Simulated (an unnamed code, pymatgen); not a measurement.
**Powder indexing, worked**

A single-phase powder gives the lines below with neutrons of λ = 1.594 Å. It contains I, Mg, O and Li.

The pattern is calculated, not measured: kinematic powder neutron diffraction, constant wavelength, bound coherent scattering lengths of natural elements, Lorentz factor 1/(sin² θ cos θ), nuclear scattering alone (pymatgen; isotropic B of 0.66 Å² (I), 1.2 Å² (Mg), 1.43 Å² (O) and 1.44 Å² (Li)). Listed are lines of intensity 0.1 or more between 5° and 95°, the first 28.

2θ in degrees (relative intensity): 15.693 (71), 26.231 (39), 30.713 (71), 31.691 (61), 37.436 (88), 40.821 (40), 41.591 (32), 48.356 (6.9), 49.840 (100), 53.980 (43), 55.839 (22), 56.579 (20), 60.982 (16), 62.707 (16), 63.397 (35), 63.963 (62), 66.199 (15), 70.368 (25), 72.508 (12), 75.370 (11), 78.604 (43), 79.855 (21), 81.397 (22), 82.018 (8.8), 85.805 (4.7), 86.097 (2.0), 87.944 (10), 88.451 (36)

**Task.** Index the lines, give the cell and say what the absences tell of the space group.

A cell with tetragonal axes accounts for every line: 1/d² = (h² + k²)/a² + l²/c². Least squares over the listed lines gives 1/a² = 0.081062 and 1/c² = 0.029343 Å⁻².

```
2θ (°)  1/d² obs  hkl  1/d² calc
15.693   0.02934  001    0.02934
26.231   0.08106  100    0.08106
30.713   0.11041  101    0.11040
31.691   0.11737  002    0.11737
37.436   0.16213  110    0.16212
40.821   0.19147  111    0.19147
41.591   0.19844  102    0.19843
48.356   0.26409  003    0.26408
49.840   0.27950  112    0.27950
53.980   0.32425  200    0.32425
55.839   0.34515  103    0.34515
56.579   0.35359  201    0.35359
60.982   0.40531  210    0.40531
62.707   0.42621  113    0.42621
63.397   0.43466  211    0.43465
63.963   0.44163  202    0.44162
66.199   0.46948  004    0.46948
70.368   0.52268  212    0.52268
72.508   0.55055  104    0.55055
75.370   0.58833  203    0.58833
78.604   0.63161  114    0.63161
79.855   0.64850  220    0.64850
81.397   0.66940  213    0.66940
82.018   0.67784  221    0.67784
85.805   0.72956  300    0.72956
86.097   0.73356  005    0.73357
87.944   0.75890  301    0.75890
88.451   0.76586  222    0.76587
```

Cell: a = 3.5123 Å, c = 5.8378 Å; volume 72.0 Å³.

In the true structure no condition holds for general hkl: the lattice is primitive. The space group sets no further condition on zones or rows. Absences alone leave P4, P-4, P4/m, P422, P4mm, P-42m, P-4m2 and P4/mmm; intensities must choose among them.

The lines alone don't give the cell's content. In the model, 1 formula unit of LiMgIO fills the cell, 18.0 Å³ a site, density 4.02 g/cm³.

The pattern was computed from this structure, LiMgIO, P4/mmm (no. 123):

```csv
site,atom,x,y,z
1b,I,0,0,1/2
1a,Mg,0,0,0
1c,O,1/2,1/2,0
1d,Li,1/2,1/2,1/2
```

A made-up structure: cell and coordinates come from a PBE relaxation of a made-up starting structure.

Run times and hardware (LiMgIO), all on 4 threads of Arm Neoverse V1, shared host:

| program | run | level | atoms | k-mesh | cutoff | wall time |
| --- | --- | --- | --- | --- | --- | --- |
| pymatgen | neutron powder pattern | – | – | – | – | 1.5 s |
| unnamed code | cell relaxation | PBE | 4 | 8×8×5 | 420 eV | 8.6 s |

[Logs are printed without paths, hosts, clocks, repeated set-up lines and the standing remarks that a program may print on its own settings, such as how far it seeks lower states.]

[A formula made up here can match a known compound.]
